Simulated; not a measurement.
## Al(100) + 1 ML N (hollow) / vacuum / Al(100): current against voltage

Wanted: I(V), the biased transmission and the potential profile of Al(100) + 1 ML N (hollow) / vacuum / Al(100).

Method: plane-wave DFT, PBE, PAW files; relaxation of a short slab with its outermost layers held, in the first sound run; inputs show where later runs differ.

## 1. Starting point

The cell holds 9 atoms: 8 Al and 1 N. Its edges and angles: a = 2.862 Å, b = 2.862 Å, c = 32.957 Å, α = 90.0°, β = 90.0°, γ = 90.0°. It derives from Al. Vacuum lies along c.

## 2. Relaxing the junction's middle

The distances at the junction aren't known in advance. A short slab of four layers a side finds them cheaply; its lowest layers are held, and so are the top ones, which fixes the distance between the electrodes.

input.yaml

```yaml
crystal:
  lattice:
    - [2.862347037, 0.0, 0.0]
    - [0.0, 2.862347037, 0.0]
    - [0.0, 0.0, 32.9569306871]
  atoms:
    - { symbol: Al, position: [0.5, 0.5, 0.1820557884] }
    - { symbol: Al, position: [0.0, 0.0, 0.2434688192] }
    - { symbol: Al, position: [0.5, 0.5, 0.3048818501] }
    - { symbol: Al, position: [0.0, 0.0, 0.3662948809] }
    - { symbol: "N", position: [0.5, 0.5, 0.3909640679] }
    - { symbol: Al, position: [0.0, 0.0, 0.5426772249] }
    - { symbol: Al, position: [0.5, 0.5, 0.6040902557] }
    - { symbol: Al, position: [0.0, 0.0, 0.6655032866] }
    - { symbol: Al, position: [0.5, 0.5, 0.7269163174] }
kpoints:
  mp_grid: { grid: [9, 9, 1] }
hamiltonian:
  xc: pbe
scf:
  occupations: { method: fermi_dirac, width: 0.1 }
relax:
  f_tol: 0.03
  max_steps: 80
  constraints: [{ sites: [0, 1, 8, 7] }]
output:
  write_potential: true
  write_density: true
  volumetric_format: npy
```

Launch:

```sh
$ dft run input.yaml --threads 8 --pin off --max-ram 14336MiB --backend cpu --events-out ev --progress --plain --runs-dir out
```

Numbers of over 12 decimals in the logs are rounded to 6 here.

The log of the run:

```text
Engine: dft, x86_64-unknown-linux-gnu
Pseudopotentials: kind: paw
Pseudopotential: Al, paw, valence charge 3, recommended cutoff 420 eV (normal), Al.paw
Pseudopotential: N, paw, valence charge 5, recommended cutoff 420 eV (normal), N.paw
Functional definition: PBE
  parameter kappa = 0.804
  parameter beta = 0.066725
  exchange = pbe_x(kappa = kappa, mu = beta*pi^2/3)
  correlation = pbe_c(beta = beta)
Crystal: 9 atoms, lattice volume = 270.017 Å³
Basis set: ecut = 420 eV, 5283 PW (Γ), exchange–correlation on 40×40×450 points (8 copies of the dense FFT grid, shifted against one another)
Bands: 24, of which v1, the nominal top of the filled ones, is band 15 counted from 1 (14 counted from 0)
Symmetry: 8 space group operations
Space group: P4mm (ITA 99), of the structure as read, at distance tolerance 6.5e-5 Å
k-points: 15 of 81
Non-local potential: Al, projectors of the file, l = 0: 2, l = 1: 2, l = 2: 1
Non-local potential: N, projectors of the file, l = 0: 2, l = 1: 2, l = 2: 1
PAW form: soft (Blöchl's): semilocal exchange-correlation on the pseudo side does not see the compensation charge
PAW one-centre angular grid: Al, 110 points (default); XC on 64 Gauss nodes
PAW one-centre angular grid: N, 110 points (default); XC on 64 Gauss nodes
Initial density: superposition of atomic densities (neutral atoms: chi_scale 0, normalization atom), corrected by the library's trained network
Initial wavefunctions: pseudopotential atomic-orbital guess
Functional: x = pbe(κ = 0.804, μ = 0.219515), c = pbe(β = 0.066725)
SCF iter   1: F=—  HF=-4683.311493 eV  |F-HF|=—  |Δ(HF+E_count)|=         —  Δρ=2.43e-2  dr2=1.30e2  ethr=1.77e-3  ⟨swp⟩=9.7  Hψ=2452  notcnv=0  defer=1
preconditioner: auto → LDOS  [metal: Δε(μ)=0.053 eV  Ē_g=7.236 eV  σ=0.100 eV  W_gap=0.13  n_scr=18 (ndim 8)  ℏωp=12.1 eV  f_vac=0.348  D(μ)=3.15/eV (n_scr^D=14)  β→1.0]
SCF iter   2: F=—  HF=-4682.696393 eV  |F-HF|=—  |Δ(HF+E_count)|=   6.15e-1  Δρ=3.87e-2  dr2=6.62e1  ethr=1.77e-3  ⟨swp⟩=3.6  Hψ=861  notcnv=0  defer=10
SCF iter   3: F=—  HF=-4681.789702 eV  |F-HF|=—  |Δ(HF+E_count)|=   9.07e-1  Δρ=1.38e-2  dr2=9.26e0  ethr=1.77e-3  ⟨swp⟩=2.6  Hψ=585  notcnv=0  defer=7
SCF iter   4: F=—  HF=-4681.700991 eV  |F-HF|=—  |Δ(HF+E_count)|=   8.87e-2  Δρ=2.52e-3  dr2=1.56e0  ethr=1.77e-3  ⟨swp⟩=1.9  Hψ=460  notcnv=0  defer=7
SCF iter   5: F=—  HF=-4681.695544 eV  |F-HF|=—  |Δ(HF+E_count)|=   5.45e-3  Δρ=2.07e-3  dr2=5.10e-1  ethr=1.77e-3  ⟨swp⟩=1.4  Hψ=437  notcnv=0  defer=7
SCF iter   6: F=—  HF=-4681.692429 eV  |F-HF|=—  |Δ(HF+E_count)|=   3.12e-3  Δρ=9.66e-4  dr2=1.23e-1  ethr=1.76e-3  ⟨swp⟩=1.1  Hψ=406  notcnv=0  defer=7
SCF iter   7: F=—  HF=-4681.691372 eV  |F-HF|=—  |Δ(HF+E_count)|=   1.06e-3  Δρ=1.79e-4  dr2=2.52e-3  ethr=4.25e-4  ⟨swp⟩=1.0  Hψ=348  notcnv=0  defer=7
SCF iter   8: F=—  HF=-4681.691753 eV  |F-HF|=—  |Δ(HF+E_count)|=   3.81e-4  Δρ=3.04e-5  dr2=2.97e-4  ethr=8.70e-6  ⟨swp⟩=1.1  Hψ=352  notcnv=0  defer=6
SCF iter   9: F=—  HF=-4681.691753 eV  |F-HF|=—  |Δ(HF+E_count)|=   5.25e-7  Δρ=1.93e-5  dr2=1.23e-4  ethr=1.02e-6  ⟨swp⟩=1.1  Hψ=351  notcnv=0  defer=6
SCF iter  10: F=-4681.691746 eV  HF=-4681.691752 eV  |F-HF|=5.26e-6  |Δ(HF+E_count)|=   1.10e-6  Δρ=4.55e-6  dr2=5.30e-6  ethr=7.76e-8  ⟨swp⟩=10.5  Hψ=2812  notcnv=0
SCF 1 converged in 10 iterations: F = -4681.691746 eV  dr2 = 5.30e-6
  greatest PAW one-centre occupation: 0.817 electrons in one spin orbital (limit 2), on the N atom at site 4 (counted from 0), in its partial waves of l = 0
relax step   1: F+E_penalty+E_count = -4681.69174640 eV  Δ(F+E_penalty+E_count) = +0.000e0 eV  max|allowed force component| = 3.834e0 eV/Å  Δτ_max = 0.0000 Å  (10 SCF iters, dr2 threshold 2.25e-5 eV, accepted)
Initial density: handed on by an earlier stage of this run
Initial wavefunctions: those handed on with the density
SCF iter   1: F=—  HF=-4683.171303 eV  |F-HF|=—  |Δ(HF+E_count)|=         —  Δρ=1.32e-2  dr2=1.02e0  ethr=3.10e-3  ⟨swp⟩=5.2  Hψ=1506  notcnv=0  defer=7
preconditioner: auto → LDOS  [metal: Δε(μ)=0.063 eV  Ē_g=7.132 eV  σ=0.100 eV  W_gap=0.15  n_scr=18 (ndim 8)  ℏωp=12.1 eV  f_vac=0.340  D(μ)=4.54/eV (n_scr^D=18)  β→1.0]
SCF iter   2: F=—  HF=-4683.061384 eV  |F-HF|=—  |Δ(HF+E_count)|=   1.10e-1  Δρ=9.86e-3  dr2=2.51e-1  ethr=3.10e-3  ⟨swp⟩=2.8  Hψ=859  notcnv=0  defer=10
SCF iter   3: F=—  HF=-4683.001518 eV  |F-HF|=—  |Δ(HF+E_count)|=   5.99e-2  Δρ=9.69e-4  dr2=1.71e-2  ethr=8.65e-4  ⟨swp⟩=2.5  Hψ=701  notcnv=0  defer=10
SCF iter   4: F=—  HF=-4683.000716 eV  |F-HF|=—  |Δ(HF+E_count)|=   8.02e-4  Δρ=1.41e-4  dr2=3.34e-4  ethr=5.91e-5  ⟨swp⟩=1.9  Hψ=516  notcnv=0  defer=10
SCF iter   5: F=-4683.000656 eV  HF=-4683.000704 eV  |F-HF|=4.76e-5  |Δ(HF+E_count)|=   1.23e-5  Δρ=5.20e-5  dr2=5.58e-5  ethr=3.45e-7  ⟨swp⟩=11.6  Hψ=3259  notcnv=0
SCF 2 converged in 5 iterations: F = -4683.000656 eV  dr2 = 5.58e-5
  greatest PAW one-centre occupation: 0.801 electrons in one spin orbital (limit 2), on the N atom at site 4 (counted from 0), in its partial waves of l = 0
relax step   2: F+E_penalty+E_count = -4683.00065649 eV  Δ(F+E_penalty+E_count) = -1.309e0 eV  max|allowed force component| = 2.328e0 eV/Å  Δτ_max = 0.1980 Å  (5 SCF iters, dr2 threshold 1.00e-4 eV, accepted)
SCF iter   1: F=—  HF=-4683.576591 eV  |F-HF|=—  |Δ(HF+E_count)|=         —  Δρ=7.77e-3  dr2=1.63e0  ethr=3.10e-3  ⟨swp⟩=5.8  Hψ=1527  notcnv=0  defer=3
preconditioner: auto → LDOS  [metal: Δε(μ)=0.020 eV  Ē_g=6.896 eV  σ=0.100 eV  W_gap=0.05  n_scr=18 (ndim 8)  ℏωp=11.9 eV  f_vac=0.338  D(μ)=4.60/eV (n_scr^D=18)  β→1.0]
SCF iter   2: F=—  HF=-4683.464776 eV  |F-HF|=—  |Δ(HF+E_count)|=   1.12e-1  Δρ=6.58e-3  dr2=2.25e-1  ethr=3.10e-3  ⟨swp⟩=3.1  Hψ=830  notcnv=0  defer=9
SCF iter   3: F=—  HF=-4683.415961 eV  |F-HF|=—  |Δ(HF+E_count)|=   4.88e-2  Δρ=1.40e-3  dr2=1.37e-2  ethr=7.75e-4  ⟨swp⟩=2.6  Hψ=692  notcnv=0  defer=10
SCF iter   4: F=—  HF=-4683.413301 eV  |F-HF|=—  |Δ(HF+E_count)|=   2.66e-3  Δρ=2.49e-4  dr2=5.01e-4  ethr=4.74e-5  ⟨swp⟩=2.3  Hψ=565  notcnv=0  defer=10
SCF iter   5: F=-4683.413188 eV  HF=-4683.413260 eV  |F-HF|=7.14e-5  |Δ(HF+E_count)|=   4.11e-5  Δρ=9.82e-5  dr2=9.72e-5  ethr=3.45e-7  ⟨swp⟩=11.9  Hψ=3374  notcnv=0
SCF 3 converged in 5 iterations: F = -4683.413188 eV  dr2 = 9.72e-5
  greatest PAW one-centre occupation: 0.795 electrons in one spin orbital (limit 2), on the N atom at site 4 (counted from 0), in its partial waves of l = 0
relax step   3: F+E_penalty+E_count = -4683.41318828 eV  Δ(F+E_penalty+E_count) = -4.125e-1 eV  max|allowed force component| = 3.799e-1 eV/Å  Δτ_max = 0.1946 Å  (5 SCF iters, dr2 threshold 1.00e-4 eV, accepted)
[...]
relax step   4: F+E_penalty+E_count = -4683.44126872 eV  Δ(F+E_penalty+E_count) = -2.808e-2 eV  max|allowed force component| = 3.087e-2 eV/Å  Δτ_max = 0.1343 Å  (5 SCF iters, dr2 threshold 9.02e-6 eV, accepted)
iter 1 solved again at ethr=5.49e-4 eV; its pass at ethr=3.10e-3 eV (dr2=1.59e-1 eV) is discarded
SCF iter   1: F=—  HF=-4683.447487 eV  |F-HF|=—  |Δ(HF+E_count)|=         —  Δρ=1.49e-3  dr2=1.59e-1  ethr=5.49e-4  ⟨swp⟩=1.0  Hψ=1403  notcnv=0  defer=11
preconditioner: auto → LDOS  [metal: Δε(μ)=0.128 eV  Ē_g=6.714 eV  σ=0.100 eV  W_gap=0.31  n_scr=18 (ndim 8)  ℏωp=11.7 eV  f_vac=0.335  D(μ)=3.82/eV (n_scr^D=16)  β→1.0]
SCF iter   2: F=—  HF=-4683.443286 eV  |F-HF|=—  |Δ(HF+E_count)|=   4.20e-3  Δρ=7.57e-4  dr2=6.55e-3  ethr=5.48e-4  ⟨swp⟩=1.2  Hψ=366  notcnv=0  defer=11
SCF iter   3: F=—  HF=-4683.442243 eV  |F-HF|=—  |Δ(HF+E_count)|=   1.04e-3  Δρ=1.97e-4  dr2=4.68e-4  ethr=2.26e-5  ⟨swp⟩=2.0  Hψ=566  notcnv=0  defer=11
SCF iter   4: F=—  HF=-4683.442194 eV  |F-HF|=—  |Δ(HF+E_count)|=   4.88e-5  Δρ=3.59e-5  dr2=2.04e-5  ethr=1.61e-6  ⟨swp⟩=2.3  Hψ=511  notcnv=0  defer=11
SCF iter   5: F=—  HF=-4683.442665 eV  |F-HF|=—  |Δ(HF+E_count)|=   4.71e-4  Δρ=1.11e-5  dr2=1.16e-6  ethr=7.04e-8  ⟨swp⟩=2.5  Hψ=557  notcnv=0  defer=11
SCF iter   6: F=-4683.442665 eV  HF=-4683.442665 eV  |F-HF|=4.28e-8  |Δ(HF+E_count)|=   1.10e-7  Δρ=2.93e-6  dr2=7.50e-8  ethr=3.45e-10  ⟨swp⟩=11.1  Hψ=2641  notcnv=0
SCF 5 converged in 6 iterations: F = -4683.442665 eV  dr2 = 7.50e-8
relax step   5: F+E_penalty+E_count = -4683.44266497 eV  Δ(F+E_penalty+E_count) = -1.396e-3 eV  max|allowed force component| = 1.948e-2 eV/Å  Δτ_max = 0.0716 Å  (6 SCF iters, accepted)
NSCF: frozen V_eff on 15 k-points
the search or the solves at the SCF's close seem to have found levels that the self-consistency loop had missed (the run counts 1). By its estimate they hold under 1e-12 electrons; where the run keeps them, the occupations were computed again with them
WARN: The output density's exchange-correlation potential varies sharply where the density is thin. Do not read a vacuum level from v_tot or v_xc, or from such a field of the output density. On a cell that repeats whose density bears no net charge and no dipole along the vacuum's axis use v_es (v_loc + v_h of the components); under efield.dipole_correction with no amplitude use v_es + v_field, which holds any externa [...]
SCF converged after 6 iterations
Free energy (F): -4683.442665 eV
Harris-Foulkes:  -4683.442665 eV  (|F-HF|=4.28e-8)
Internal energy: -4683.314502 eV  (E = F + TS)
E sigma→0 (E₀):  -4683.378584 eV
Entropy (-TS):   -0.128163 eV (-14.240 meV/atom)
Fermi energy:    2.201901 eV
--- Per-component energies (eV) ---
  E_band       = -83.335646
  E_kinetic    = 303.846205
  E_local      = -8481.855979  (includes V_loc(G=0)·N_el)
  E_nonlocal   = 127.189278
  E_hartree    = 4157.931047
  E_xc         = -372.779884
  E_vxc        = -301.143303  (∫ρ·V_xc dr)
  E_paw        = -3864.752146  (= ΣΔE_a)
  E_vpaw       = -47.251109  (= ΣTr[D̂ρ^β])
  E_aug_tail   = 0.000077  (compensation charges beyond the density's cutoff)
  E_ewald      = 3447.106899
  E_smearing   = -0.128163  (= −TS)
  E_closure    = 0.000000  (closes the sum)
  Σ components = -4683.442665   (vs F -4683.442665, Δ=0.00e0)
--- Forces (eV/Å), atoms counted from 1 ---
  atom   1  Al    -0.00000000    -0.00000000    -0.28284581
  atom   2  Al     0.00000000     0.00000000     0.30393116
  atom   3  Al     0.00000000    -0.00000000     0.00735896
  atom   4  Al    -0.00000000    -0.00000000    -0.00722416
  atom   5  N      0.00000000     0.00000000     0.00247836
  atom   6  Al     0.00000000    -0.00000000     0.01204420
  atom   7  Al     0.00000000    -0.00000000     0.01948305
  atom   8  Al    -0.00000000    -0.00000000    -0.29992355
  atom   9  Al     0.00000000     0.00000000     0.24473839
  max |Σ_I F_I| component: 4.06e-5 eV/Å
--- Band table (eV; the first three rows and the last of 15) ---
  k-point 0: bands = [... 11 lower, 0.0219, 0.9135, 3.1385, 3.7582, 5.2615, 5.7817, 6.4752, 6.7410, ... 5 higher]
  k-point 1: bands = [... 11 lower, 0.2318, 1.2769, 3.3331, 4.0602, 5.2786, 5.3247, 5.4060, 5.9814, ... 5 higher]
  k-point 2: bands = [... 11 lower, 0.8508, 1.8751, 2.2990, 2.3930, 3.3827, 3.7738, 4.1448, 4.7686, ... 5 higher]
  k-point 14: bands = [... 11 lower, 1.4166, 1.4553, 1.8808, 1.9545, 2.0729, 2.5249, 2.8118, 2.9587, ... 5 higher]
--- Relaxed structure (5 steps of the walk, 5 accepted, 0 SCFs on fresh bases) ---
  F+E_penalty+E_count = -4683.44266497 eV   max|allowed force component| = 1.948e-2 eV/Å
  atoms:
    - { symbol: Al, position: [0.5, 0.5, 0.182056] }
    - { symbol: Al, position: [0.0, 0.0, 0.243469] }
    - { symbol: Al, position: [0.5, 0.5, 0.308218] }
    - { symbol: Al, position: [1.4055183015047497e-17, 0, 0.372578] }
    - { symbol: N, position: [0.5, 0.5, 0.374276] }
    - { symbol: Al, position: [-1.832586513550934e-17, 0.0, 0.534485] }
    - { symbol: Al, position: [0.5, 0.5, 0.598445] }
    - { symbol: Al, position: [0.0, 0.0, 0.665503] }
    - { symbol: Al, position: [0.5, 0.5, 0.726916] }
```

It took 4.4 s on 8 threads of Intel Xeon Platinum 8488C (Sapphire Rapids), shared host; peak memory 0.71 GiB; 31 s of CPU time.

This run has no spin polarisation although its electron count is odd.

Relaxation path:

```
step  energy less that of the first step (eV)  largest force component (eV/Å)
   1                                   0.0000                          3.8336
   2                                  -1.3089                          2.3283
   3                                  -1.7214                          0.3799
   4                                  -1.7495                          0.0309
   5                                  -1.7509                          0.0195
```

Forces are held to the 8 operations that the run works with; a distortion that breaks them can't arise in this run.

The atoms that moved most (Å):

```
atom     dx     dy      dz  length
  N5  0.000  0.000  -0.550   0.550
 Al6  0.000  0.000  -0.270   0.270
 Al4  0.000  0.000   0.207   0.207
 Al7  0.000  0.000  -0.186   0.186
 Al3  0.000  0.000   0.110   0.110
```

The relaxed structure:

```cif
data_structure
_symmetry_space_group_name_H-M 'P 1'
_symmetry_Int_Tables_number 1
_cell_length_a 2.8623
_cell_length_b 2.8623
_cell_length_c 32.9569
_cell_angle_alpha 90.000
_cell_angle_beta 90.000
_cell_angle_gamma 90.000
_cell_volume 270.02
loop_
_atom_site_label
_atom_site_type_symbol
_atom_site_fract_x
_atom_site_fract_y
_atom_site_fract_z
_atom_site_occupancy
Al1 Al 0.50000 0.50000 0.18206 1
Al2 Al 0.00000 0.00000 0.24347 1
Al3 Al 0.50000 0.50000 0.30822 1
Al4 Al 0.00000 0.00000 0.37258 1
N5 N 0.50000 0.50000 0.37428 1
Al6 Al 0.00000 0.00000 0.53449 1
Al7 Al 0.50000 0.50000 0.59845 1
Al8 Al 0.00000 0.00000 0.66550 1
Al9 Al 0.50000 0.50000 0.72692 1
```

This step gave:

* free energy: -4683.4427 eV
* energy at zero smearing: -4683.3786 eV
* Fermi energy: 2.202 eV

The largest force component on a free atom ends at 0.019 eV/Å, under the tolerance of 0.03, after 5 steps.

(Part 1 of 2 ends here.)

[Logs are printed without paths, hosts, clocks, repeated set-up lines and the standing remarks that a program may print on its own settings, such as how far it seeks lower states.]

[Hosts, paths, dates, database ids (printed as entryN), source tags and the programs' standing remarks are cut or masked in the printed files.]
